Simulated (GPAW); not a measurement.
## A Sn chain with one Li atom in line: relaxation, then transmission at several levels

Aim: the conductance of a Sn chain with one Li atom in line after relaxation, and whether geometry, basis or functional moves it most.

Method: GPAW LCAO, PAW setups; relaxation of the junction within the symmetry of its start, lead ends held, in the first sound run; inputs show where later runs differ, in GPAW 26.7.0.

### Step 1. The structure

The cell holds 13 atoms: 12 Sn and 1 Li. Cell: a = 9.000 Å, b = 9.000 Å, c = 35.774 Å, α = 90.0°, β = 90.0°, γ = 90.0°. Regions: left lead, 6 atoms (6 Sn); channel, 1 atom (1 Li); right lead, 6 atoms (6 Sn). Vacuum lies along a and b. The structure is stacked along c, and the current runs across the ab planes.

### Step 2. Relaxing the atoms

Transmission follows bond lengths closely, so the atoms between the held lead ends are relaxed first, within whatever symmetry the start has.

Contents of run.py:

```python
import json
from ase import Atoms
from ase.constraints import FixAtoms
from ase.optimize import BFGS
from gpaw import GPAW, FermiDirac

device = Atoms(
    ['Sn', 'Sn', 'Sn', 'Sn', 'Sn', 'Sn', 'Li', 'Sn', 'Sn', 'Sn', 'Sn', 'Sn', 'Sn'],
    positions=[
        [4.50000, 4.50000, 1.37500],
        [4.50000, 4.50000, 4.12500],
        [4.50000, 4.50000, 6.87500],
        [4.50000, 4.50000, 9.62500],
        [4.50000, 4.50000, 12.37500],
        [4.50000, 4.50000, 15.12500],
        [4.50000, 4.50000, 17.88680],
        [4.50000, 4.50000, 20.64860],
        [4.50000, 4.50000, 23.39860],
        [4.50000, 4.50000, 26.14860],
        [4.50000, 4.50000, 28.89860],
        [4.50000, 4.50000, 31.64860],
        [4.50000, 4.50000, 34.39860]],
    cell=[[9.0, 0.0, 0.0], [0.0, 9.0, 0.0], [0.0, 0.0, 35.7736]],
    pbc=True)

device.set_constraint(FixAtoms([0, 1, 2, 3, 4, 8, 9, 10, 11, 12]))
device.calc = GPAW(mode='lcao', basis='dzp', xc='PBE', h=0.18,
                   kpts={'size': (1, 1, 2), 'gamma': True},
                   symmetry={'tolerance': 1e-3, 'extra_ids': [1, 1, 1, 1, 1, 0, 0, 0, 1, 1, 1, 1, 1]},
                   occupations=FermiDirac(0.1), maxiter=250,
                   mixer=dict(beta=0.1, nmaxold=8, weight=100.0),
                   convergence=dict(density=0.0001), txt='relax.txt')
path = []
opt = BFGS(device, maxstep=0.15)
opt.attach(lambda: path.append((device.get_potential_energy(), device.positions.tolist(), device.get_forces().tolist())))
relaxed = bool(opt.run(fmax=0.05, steps=50))
json.dump(dict(relaxed=relaxed, path=path, positions=device.positions.tolist(), moments=device.get_magnetic_moments().tolist(),
               forces=device.get_forces(apply_constraint=False).tolist()), open('result.json', 'w'))
```

Launch:

```sh
> OMP_NUM_THREADS=1 OPENBLAS_NUM_THREADS=1 python run.py
```

Log:

```text
Step          Energy          fmax
BFGS:    0      -29.024382        0.854549
BFGS:    1      -29.044195        0.788815
BFGS:    2      -29.086797        0.570526
BFGS:    3      -29.116960        0.060363
BFGS:    4      -29.117345        0.052733
BFGS:    5      -29.101341        0.406074
BFGS:    6      -29.117179        0.041193
```

Run time: 4.6 min. Hardware: 1 thread of Arm Neoverse V1, shared host; peak memory 1.6 GiB.

Relaxation path:

| step | energy less that of the first step (eV) | largest force (eV/Å) |
| --- | --- | --- |
| 1 | 0.0000 | 0.8545 |
| 2 | -0.0221 | 0.7888 |
| 3 | -0.0914 | 0.5705 |
| 4 | -0.1106 | 0.0604 |
| 5 | -0.1120 | 0.0527 |
| 6 | -0.1033 | 0.4061 |
| 7 | -0.1127 | 0.0412 |

The atoms that moved most (Å):

| atom | dx | dy | dz | length |
| --- | --- | --- | --- | --- |
| Sn8 | 0.000 | 0.000 | 0.108 | 0.108 |
| Sn6 | 0.000 | 0.000 | -0.108 | 0.108 |

The relaxation lowered the energy of the cell by 0.113 eV (energies extrapolated to zero smearing; the optimiser's log prints free energies). The largest force left on a free atom is 0.041 eV/Å.

### Step 3. GPAW, dzp

The script solves lead and junction separately, takes H and S in the orbital basis, and joins semi-infinite leads through their self-energies; the dzp basis is the working standard.

This step: GPAW LCAO, PAW setups; Landauer transmission from Green's functions with principal layers (ASE), zero bias (GPAW 26.7.0).

Contents of run.py:

```python
import json
import numpy as np
from ase import Atoms
from ase.transport.calculators import TransportCalculator
from gpaw import GPAW, FermiDirac
from gpaw.lcao.tools import get_lcao_hamiltonian
from scipy.linalg import eigh

# The junction with lead layers at both ends, along the third cell vector
device = Atoms(
    ['Sn', 'Sn', 'Sn', 'Sn', 'Sn', 'Sn', 'Li', 'Sn', 'Sn', 'Sn', 'Sn', 'Sn', 'Sn'],
    positions=[
        [4.50000, 4.50000, 1.37500],
        [4.50000, 4.50000, 4.12500],
        [4.50000, 4.50000, 6.87500],
        [4.50000, 4.50000, 9.62500],
        [4.50000, 4.50000, 12.37500],
        [4.50000, 4.50000, 15.01723],
        [4.50000, 4.50000, 17.88680],
        [4.50000, 4.50000, 20.75637],
        [4.50000, 4.50000, 23.39860],
        [4.50000, 4.50000, 26.14860],
        [4.50000, 4.50000, 28.89860],
        [4.50000, 4.50000, 31.64860],
        [4.50000, 4.50000, 34.39860]],
    cell=[[9.0, 0.0, 0.0], [0.0, 9.0, 0.0], [0.0, 0.0, 35.7736]],
    pbc=True)

# One principal layer of the lead: the first 3 atoms of the device
lead = Atoms(
    ['Sn', 'Sn', 'Sn'],
    positions=[
        [4.50000, 4.50000, 1.37500],
        [4.50000, 4.50000, 4.12500],
        [4.50000, 4.50000, 6.87500]],
    cell=[[9.0, 0.0, 0.0], [0.0, 9.0, 0.0], [0.0, 0.0, 8.25]],
    pbc=True)

settings = dict(mode='lcao', basis='dzp', xc='PBE', h=0.2,
                occupations=FermiDirac(0.1), maxiter=250,
                mixer=dict(beta=0.1, nmaxold=8, weight=100.0),
                convergence=dict(density=0.0001))
energies = np.arange(-2, 2 + 1e-9, 0.025)
eta = 0.0001
n1, n2 = 1, 1
# k and -k transmit alike, so half of the mesh across the current serves
mesh = [(i, j) for i in range(n1) for j in range(n2) if (i, j) <= (-i % n1, -j % n2)]
weights = np.array([1 if (i, j) == (-i % n1, -j % n2) else 2 for i, j in mesh]) / (n1 * n2)


def ground_state(atoms, size, txt):
    atoms.calc = GPAW(kpts={'size': size, 'gamma': True}, symmetry={'tolerance': 1e-3}, txt=txt, **settings)
    atoms.get_potential_energy()
    return atoms.calc.get_fermi_level()


def blocks(atoms, fermi, points, nz, cells):
    """H - E_F S and S between cell 0 and the cells above it, at each point across the current."""
    kz = np.arange(nz) / nz
    calc = atoms.calc.fixed_density(kpts=[(*k, z) for k in points for z in kz], symmetry='off', txt=None)
    H, S = get_lcao_hamiltonian(calc)
    H = (H - fermi * S).reshape(len(H), len(points), nz, *S.shape[1:])
    S = S.reshape(H.shape[1:])
    phases = [np.exp(-2j * np.pi * kz * R) / nz for R in cells]
    return [(np.einsum('skzij,z->ksij', H, p), np.einsum('kzij,z->kij', S, p)) for p in phases]


def pair(a, b):
    return np.block([[a, b], [b.T.conj(), a]])


def count_channels(h, s, cells, nk=240):
    """Half the number of times that the lead's bands cross each energy, unfolded to its shortest repeat."""
    b = len(h) // cells
    bands = []
    for k in (np.arange(nk + 1) + 0.5) / nk:
        hk, sk = h[:b, :b].copy(), s[:b, :b].copy()
        for R in range(1, cells):
            phase, block = np.exp(2j * np.pi * k * R), slice(R * b, (R + 1) * b)
            hk += h[:b, block] * phase + (h[:b, block] * phase).T.conj()
            sk += s[:b, block] * phase + (s[:b, block] * phase).T.conj()
        w, u = eigh(sk)
        x = u[:, w > 1e-5] / w[w > 1e-5]**0.5  # drop near-dependent combinations
        bands.append(np.r_[eigh(x.T.conj() @ hk @ x, eigvals_only=True), [1e9] * (w <= 1e-5).sum()])
    below = np.array(bands)[:, :, None] < energies
    return (below[1:] != below[:-1]).sum((0, 1)) / 2


fermi_lead = ground_state(lead, (1, 1, 14), 'lead.txt')
fermi_device = ground_state(device, (1, 1, 2), 'device.txt')
T, channels, eigen, tail, misfit, shifts = [], [], [], 0.0, 0.0, []
for first in range(0, len(mesh), 657):
    points = [(i / n1, j / n2) for i, j in mesh[first:first + 657]]
    (H0k, S0k), (H1k, S1k), (H2k, _) = blocks(lead, fermi_lead, points, 5, range(3))
    [(Hk, Sk)] = blocks(device, fermi_device, points, 2, [0])
    tail = max(tail, abs(H2k).max())
    for H0, S0, H1, S1, H, S in zip(H0k, S0k, H1k, S1k, Hk, Sk):
        n = len(S0)
        # Shift the lead onto the potential of the device's first layer
        shift = ((H[:, 0, 0] - H0[:, 0, 0]) / S0[0, 0]).real.mean()
        shifts.append(shift)
        misfit = max(misfit, abs(H[:, :n, :n] - H0 - shift * S0).max())
        Tk, Ck, Ek = [], [], []
        for s in range(len(H)):
            t = s % len(H0)  # a lead without moments serves both spins
            h1, s1 = pair(H0[t] + shift * S0, H1[t] + shift * S1), pair(S0, S1)
            leads = dict(h1=h1, s1=s1, energies=energies, eta=eta, eta1=eta, eta2=eta)
            calc = TransportCalculator(h=H[s], s=S, eigenchannels=3, **leads)
            Tk.append(calc.get_transmission())
            Ek.append(np.sort(calc.eigenchannels_ne, axis=0)[::-1])
            Ck.append(count_channels(h1, s1, 6))
        T.append(Tk)
        channels.append(Ck)
        eigen.append(Ek)
T, channels = np.array(T), np.array(channels)
mean, open_channels = np.einsum('kse,k->se', T, weights), np.einsum('kse,k->se', channels, weights)

print(f'basis functions: device {len(S)}, principal layer {n}')
print(f'Fermi level: lead {fermi_lead:.4f} eV, device {fermi_device:.4f} eV; lead shifted by {np.mean(shifts):.4f} eV')
print(f'largest coupling past the next layer {tail:.2e} eV, largest misfit of the first layer {misfit:.3f} eV')
print('  E-E_F (eV)   ' + 'T (one spin)  channels')
for e, t, c in zip(energies, mean.T, open_channels.T):
    print(f'{e:10.3f}  ', *[f'{x:11.4e}' for x in t], *[f'{x:9.4f}' for x in c])

kT = 8.617333e-5 * 300
fine = np.linspace(energies[0], energies[-1], 4001)
both = np.exp(np.interp(fine, energies, np.log(np.maximum(mean.sum(0) * 2 / len(mean), 1e-30))))
fermi = lambda mu: 1 / (1 + np.exp(np.clip((fine - mu) / kT, -200, 200)))
slope = fermi(0) * (1 - fermi(0)) / kT
G = np.trapezoid(both * slope, fine) / 2
seebeck = -np.trapezoid(both * slope * fine, fine) / (2 * G * 300) * 1e6
print(f'conductance at 300 K: {G:.5g} G0 a cell; thermopower {seebeck:.4g} uV/K')
bias = [0.1, 0.2, 0.5, 1.0, 1.5, 2.0]
current = [38.74 * np.trapezoid(both * (fermi(V / 2) - fermi(-V / 2)), fine) for V in bias]
for V, I in zip(bias, current):
    print(f'current from the zero-bias T(E) at {V} V: {I:.5g} uA')
zero = abs(energies).argmin()
json.dump(dict(energies=energies.tolist(), T=mean.tolist(), channels=open_channels.tolist(), G=G, seebeck=seebeck,
               bias=bias, current=current, tail=tail, misfit=misfit, shift=np.mean(shifts), n_device=len(S), n_lead=n,
               fermi=[fermi_lead, fermi_device], energy=device.get_potential_energy(),
               moments=device.get_magnetic_moments().tolist(), mesh=mesh, weights=weights.tolist(),
               T_k=T[:, :, zero].tolist(), eigen=np.array(eigen[0]).tolist()), open('result.json', 'w'))
```

Log:

```text
basis functions: device 281, principal layer 69
Fermi level: lead -2.9469 eV, device -2.8803 eV; lead shifted by -0.0039 eV
largest coupling past the next layer 3.84e-07 eV, largest misfit of the first layer 0.058 eV
  E-E_F (eV)   T (one spin)  [channel counts left out]
    -2.000    1.6204e-02
    -1.975    1.6375e-02
    -1.950    1.6553e-02
    -1.925    1.6740e-02
    -1.900    1.6935e-02
    -1.875    1.7139e-02
    -1.850    1.7350e-02
    -1.825    1.7570e-02
    -1.800    1.7798e-02
    -1.775    1.8035e-02
    -1.750    1.8280e-02
    -1.725    1.8534e-02
    -1.700    1.8796e-02
    -1.675    1.9067e-02
    -1.650    1.9347e-02
    -1.625    1.9636e-02
[...]
1.825    4.3866e-01
     1.850    4.4895e-01
     1.875    4.5941e-01
     1.900    4.7004e-01
     1.925    4.8084e-01
     1.950    4.9180e-01
     1.975    5.0291e-01
     2.000    5.1418e-01
conductance at 300 K: 0.13536 G0 a cell; thermopower -2.654 uV/K
current from the zero-bias T(E) at 0.1 V: 1.0468 uA
current from the zero-bias T(E) at 0.2 V: 2.0821 uA
current from the zero-bias T(E) at 0.5 V: 5.0404 uA
current from the zero-bias T(E) at 1.0 V: 9.4555 uA
current from the zero-bias T(E) at 1.5 V: 13.573 uA
current from the zero-bias T(E) at 2.0 V: 17.733 uA
```

It took 57 s on 1 thread; peak memory 1.2 GiB.

This step gave:

- conductance: 0.1354 G₀
- thermopower: -2.654 μV/K
- largest coupling past the next principal layer: 3.84e-7 eV
- largest misfit of the first principal layer: 0.05784 eV
- shift that aligns the lead: -0.003872 eV
- basis functions of the junction: 281
- basis functions of a principal layer: 69
- transmission at the Fermi level (one spin): 0.1361

One spin. Table of transmission, zone mean by energy, zero at the Fermi level:

energy (eV), transmission, zone mean and a bar:
```
   -2.000      0.016 
   -1.800      0.018 
   -1.600      0.020 
   -1.400      0.023 
   -1.200      0.026 #
   -1.000      0.030 #
   -0.800      0.045 ##
   -0.600      0.066 ###
   -0.400      0.088 ####
   -0.200      0.115 ######
    0.000      0.136 #######
    0.200      0.136 #######
    0.400      0.136 #######
    0.600      0.146 ########
    0.800      0.167 #########
    1.000      0.198 ###########
    1.200      0.239 #############
    1.400      0.290 ################
    1.425      0.295 #################
    1.600      0.355 ####################
    1.800      0.429 #########################
    2.000      0.514 ##############################
```

Not self-consistent under bias; the bias window is split evenly. Current through one cell, from the zero-bias transmission against bias:

| bias (V) | current through one cell, from the zero-bias transmission (μA) |
| --- | --- |
| 0.100 | 1.05 |
| 0.200 | 2.08 |
| 0.500 | 5.04 |
| 1.000 | 9.46 |
| 1.500 | 13.6 |
| 2.000 | 17.7 |

Transmission of the three most open eigenchannels against energy, zero at the Fermi level:

| energy (eV) | channel 1 | channel 2 = channel 3 |
| --- | --- | --- |
| -2.000 | 0.0162 | 0 |
| -1.900 | 0.0169 | 0 |
| -1.800 | 0.0178 | 0 |
| -1.700 | 0.0188 | 0 |
| -1.600 | 0.0199 | 0 |
| -1.500 | 0.0212 | 0 |
| -1.400 | 0.0227 | 0 |
| -1.300 | 0.0242 | 0 |
| -1.200 | 0.0260 | 0 |
| -1.100 | 0.0280 | 0 |
| -1.000 | 0.0301 | 0 |
| -0.900 | 0.0324 | 0 |
| -0.800 | 0.0349 | 0.00487 |
| -0.700 | 0.0377 | 0.00849 |
| -0.600 | 0.0406 | 0.0129 |
| -0.500 | 0.0439 | 0.0167 |
| -0.400 | 0.0473 | 0.0203 |
| -0.300 | 0.0511 | 0.0246 |
| -0.200 | 0.0552 | 0.0298 |
| -0.100 | 0.0597 | 0.0342 |
| 0.000 | 0.0645 | 0.0358 |
| 0.100 | 0.0698 | 0.0340 |
| 0.200 | 0.0756 | 0.0303 |
| 0.300 | 0.0819 | 0.0265 |
| 0.400 | 0.0889 | 0.0235 |
| 0.500 | 0.0966 | 0.0215 |
| 0.600 | 0.105 | 0.0205 |
| 0.700 | 0.115 | 0.0204 |
| 0.800 | 0.125 | 0.0209 |
| 0.900 | 0.137 | 0.0222 |
| 1.000 | 0.150 | 0.0239 |
| 1.100 | 0.165 | 0.0262 |
| 1.200 | 0.181 | 0.0289 |
| 1.300 | 0.200 | 0.0319 |
| 1.400 | 0.219 | 0.0351 |
| 1.500 | 0.246 | 0.0386 |
| 1.600 | 0.270 | 0.0420 |
| 1.700 | 0.299 | 0.0456 |
| 1.800 | 0.330 | 0.0492 |
| 1.900 | 0.364 | 0.0528 |
| 2.000 | 0.402 | 0.0563 |

Couplings past the next layer reach 3.8e-7 eV, small enough to drop; the matrix elements of the cell's first layer differ from the bulk lead's by up to 0.058 eV. That layer keeps its own values in the calculation, and only beyond it is the lead taken as perfect. The Fermi levels of lead and junction count from different zeros of potential, one for each periodic cell; with both set to zero, the small remaining shift is what aligns them. By hand: G = 0.1354 × 77.48 μS = 10.5 μS, a resistance of 95.3 kΩ; at 0.1 V a linear junction would pass 1.05 μA, and the integral over the bias window gives 1.05 μA. Mott's formula, S = -(π²/3)(k_B²T/e) d ln T/dE, has the prefactor 7.33 μV/K·eV at 300 K; T = 0.1347 at -0.025 eV and 0.1371 at 0.025 eV give a slope of 0.347 per eV and S = -2.54 μV/K, beside -2.65 μV/K from the thermal integral, which interpolates the same grid.

### Step 4. Single-zeta polarised basis

One radial function a shell plus polarisation makes the matrices smaller; the question is what that costs.

run.py, as its differences from that of step 3:

```diff
@@ -38,3 +38,3 @@
 
-settings = dict(mode='lcao', basis='dzp', xc='PBE', h=0.2,
+settings = dict(mode='lcao', basis='szp(dzp)', xc='PBE', h=0.2,
                 occupations=FermiDirac(0.1), maxiter=250,
```

Log:

```text
basis functions: device 172, principal layer 42
Fermi level: lead -3.2113 eV, device -3.1037 eV; lead shifted by -0.0129 eV
largest coupling past the next layer 3.63e-07 eV, largest misfit of the first layer 0.058 eV
  E-E_F (eV)   T (one spin)  [channel counts left out]
    -2.000    1.2297e-02
    -1.975    1.2465e-02
    -1.950    1.2640e-02
    -1.925    1.2821e-02
    -1.900    1.3008e-02
    -1.875    1.3202e-02
    -1.850    1.3402e-02
    -1.825    1.3609e-02
    -1.800    1.3822e-02
    -1.775    1.4043e-02
    -1.750    1.4271e-02
    -1.725    1.4506e-02
    -1.700    1.4748e-02
    -1.675    1.4997e-02
    -1.650    1.5254e-02
    -1.625    1.5518e-02
[...]
1.825    4.0175e-01
     1.850    4.1156e-01
     1.875    4.2156e-01
     1.900    4.3175e-01
     1.925    4.4214e-01
     1.950    4.5272e-01
     1.975    4.6349e-01
     2.000    4.7444e-01
conductance at 300 K: 0.12179 G0 a cell; thermopower -2.6 uV/K
current from the zero-bias T(E) at 0.1 V: 0.94194 uA
current from the zero-bias T(E) at 0.2 V: 1.8741 uA
current from the zero-bias T(E) at 0.5 V: 4.5432 uA
current from the zero-bias T(E) at 1.0 V: 8.5298 uA
current from the zero-bias T(E) at 1.5 V: 12.227 uA
current from the zero-bias T(E) at 2.0 V: 15.917 uA
```

It took 41 s on 1 thread; peak memory 1.1 GiB.

This step gave:

```
conductance                                    : 0.1218 G₀
thermopower                                    : -2.600 μV/K
largest coupling past the next principal layer : 3.63e-7 eV
largest misfit of the first principal layer    : 0.05825 eV
shift that aligns the lead                     : -0.01290 eV
basis functions of the junction                : 172
basis functions of a principal layer           : 42
transmission at the Fermi level (one spin)     : 0.1224
```

One spin. The transmission, zone mean by energy, zero at the Fermi level:

| energy (eV) | transmission, zone mean |
| --- | --- |
| -2.000 | 0.0123 |
| -1.900 | 0.0130 |
| -1.800 | 0.0138 |
| -1.700 | 0.0147 |
| -1.600 | 0.0158 |
| -1.500 | 0.0170 |
| -1.400 | 0.0183 |
| -1.300 | 0.0197 |
| -1.200 | 0.0213 |
| -1.100 | 0.0230 |
| -1.000 | 0.0249 |
| -0.900 | 0.0270 |
| -0.800 | 0.0293 |
| -0.700 | 0.0498 |
| -0.600 | 0.0600 |
| -0.500 | 0.0702 |
| -0.400 | 0.0804 |
| -0.300 | 0.0917 |
| -0.200 | 0.104 |
| -0.100 | 0.115 |
| 0.000 | 0.122 |
| 0.100 | 0.124 |
| 0.200 | 0.123 |
| 0.300 | 0.121 |
| 0.400 | 0.122 |
| 0.500 | 0.125 |
| 0.600 | 0.131 |
| 0.700 | 0.139 |
| 0.800 | 0.150 |
| 0.900 | 0.163 |
| 1.000 | 0.179 |
| 1.100 | 0.197 |
| 1.200 | 0.217 |
| 1.300 | 0.240 |
| 1.400 | 0.272 |
| 1.500 | 0.292 |
| 1.600 | 0.322 |
| 1.700 | 0.356 |
| 1.800 | 0.392 |
| 1.900 | 0.432 |
| 2.000 | 0.474 |

Not self-consistent under bias; the bias window is split evenly. Current through one cell, from the zero-bias transmission against bias:

| bias (V) | current through one cell, from the zero-bias transmission (μA) |
| --- | --- |
| 0.100 | 0.942 |
| 0.200 | 1.87 |
| 0.500 | 4.54 |
| 1.000 | 8.53 |
| 1.500 | 12.2 |
| 2.000 | 15.9 |

Transmission of the three most open eigenchannels against energy, zero at the Fermi level:

| energy (eV) | channel 1 | channel 2 = channel 3 |
| --- | --- | --- |
| -2.000 | 0.0123 | 0 |
| -1.900 | 0.0130 | 0 |
| -1.800 | 0.0138 | 0 |
| -1.700 | 0.0147 | 0 |
| -1.600 | 0.0158 | 0 |
| -1.500 | 0.0170 | 0 |
| -1.400 | 0.0183 | 0 |
| -1.300 | 0.0197 | 0 |
| -1.200 | 0.0213 | 0 |
| -1.100 | 0.0230 | 0 |
| -1.000 | 0.0249 | 0 |
| -0.900 | 0.0270 | 0 |
| -0.800 | 0.0293 | 4.7e-6 |
| -0.700 | 0.0317 | 0.00905 |
| -0.600 | 0.0344 | 0.0128 |
| -0.500 | 0.0373 | 0.0164 |
| -0.400 | 0.0405 | 0.0200 |
| -0.300 | 0.0440 | 0.0239 |
| -0.200 | 0.0478 | 0.0281 |
| -0.100 | 0.0520 | 0.0317 |
| 0.000 | 0.0565 | 0.0330 |
| 0.100 | 0.0615 | 0.0313 |
| 0.200 | 0.0670 | 0.0278 |
| 0.300 | 0.0731 | 0.0240 |
| 0.400 | 0.0798 | 0.0210 |
| 0.500 | 0.0872 | 0.0188 |
| 0.600 | 0.0955 | 0.0177 |
| 0.700 | 0.105 | 0.0173 |
| 0.800 | 0.115 | 0.0175 |
| 0.900 | 0.126 | 0.0184 |
| 1.000 | 0.139 | 0.0197 |
| 1.100 | 0.154 | 0.0215 |
| 1.200 | 0.170 | 0.0236 |
| 1.300 | 0.188 | 0.0260 |
| 1.400 | 0.215 | 0.0286 |
| 1.500 | 0.229 | 0.0313 |
| 1.600 | 0.254 | 0.0341 |
| 1.700 | 0.282 | 0.0370 |
| 1.800 | 0.312 | 0.0402 |
| 1.900 | 0.345 | 0.0435 |
| 2.000 | 0.381 | 0.0469 |

The conductance, 0.122 G₀, lies 10 % below that of the dzp run.

(Continued in part 2 of 3.)

[Logs are printed without paths, hosts, clocks, repeated set-up lines and the standing remarks that a program may print on its own settings, such as how far it seeks lower states.]

[Hosts, paths, dates, database ids (printed as entryN), source tags and the programs' standing remarks are cut or masked in the printed files.]
